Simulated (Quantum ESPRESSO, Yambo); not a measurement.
Related calculations, starting from ZrSe2 (1T monolayer).

The cell holds 3 atoms: 1 Zr and 2 Se. Cell: a = 3.808 Å, b = 3.808 Å, c = 16.000 Å, α = 90.0°, β = 90.0°, γ = 120.0°. Vacuum lies along c.

```xyz
3
Lattice="3.8082 0.0000 0.0000 -1.9041 3.2980 0.0000 0.0000 0.0000 16.0000" Properties=species:S:1:pos:R:3
Zr    0.0000    0.0000    8.0000
Se    0.0000    2.1987    9.5766
Se    1.9041    1.0993    6.4234
```

The structure was relaxed with PBE. The runs that relaxed it are not among those shown.

Bethe-Salpeter runs on one mesh (6×6×1) under biaxial strain per length, each on levels shifted by its own G0W0 run. Program: Yambo 5.3.0.

```
 run  strain (%)  binding (eV)  lowest exciton (eV)
-2 %          -2         0.639                1.479
+0 %           0         0.705                1.560
+2 %           2         0.756                1.621
```

Q: Fit the last column against the strain by a straight line and predict the withheld run, -1 % (strain = -1). How good is the prediction?

Least squares: the means are x = 0 and y = 1.553 eV; Σ(x − x̄)(y − ȳ) = 0.285 and Σ(x − x̄)² = 8, so the slope is 0.03562.

lowest exciton: 1.553 +0.0356 x eV, with an r.m.s. residual of 0.005 eV. It predicts 1.517 eV; the run gave 1.521 eV, a miss of +0.004 eV, 3 % of the range of the series. The prediction is good.

At zero strain the line moves by +36 meV per % and the binding by +29, so the direct gap moves by their sum, +65. One mesh does not settle the size of the binding.

Limits: not at the basis limit; no spin-orbit coupling.

Wall times in the study that this comes from, which may hold more runs than are used here (PBE, ZrSe2, 3 atoms, cutoff 104 Ry), on shared hosts:

| program | run | k-mesh | bands | hardware | runs | wall time |
| --- | --- | --- | --- | --- | --- | --- |
| Quantum ESPRESSO's pw.x | SCF | 9×9×1 | – | 8 MPI ranks of AMD EPYC 7R43 (Zen 3) | 4 | 39 to 75 s each |
| Quantum ESPRESSO's pw.x | states at fixed density | 6×6×1 | 124 | 8 MPI ranks of AMD EPYC 7R43 (Zen 3) | 4 | 26 to 38 s each |

Each time is that of one step. Some steps read the files of earlier runs, which need not all be listed here.

[Paths, hosts, dates, memory and timing lines, banners, echoed tables and standing remarks are left out of the program output.]

[Logs are printed without paths, hosts, clocks, repeated set-up lines and the standing remarks that a program may print on its own settings, such as how far it seeks lower states.]

[Runs of the session that timed out or met a known fault of the program may be left out.]

[Hosts, paths, dates, database ids (printed as entryN), source tags and the programs' standing remarks are cut or masked in the printed files.]

[This study's Quantum ESPRESSO runs used version 7.5.]
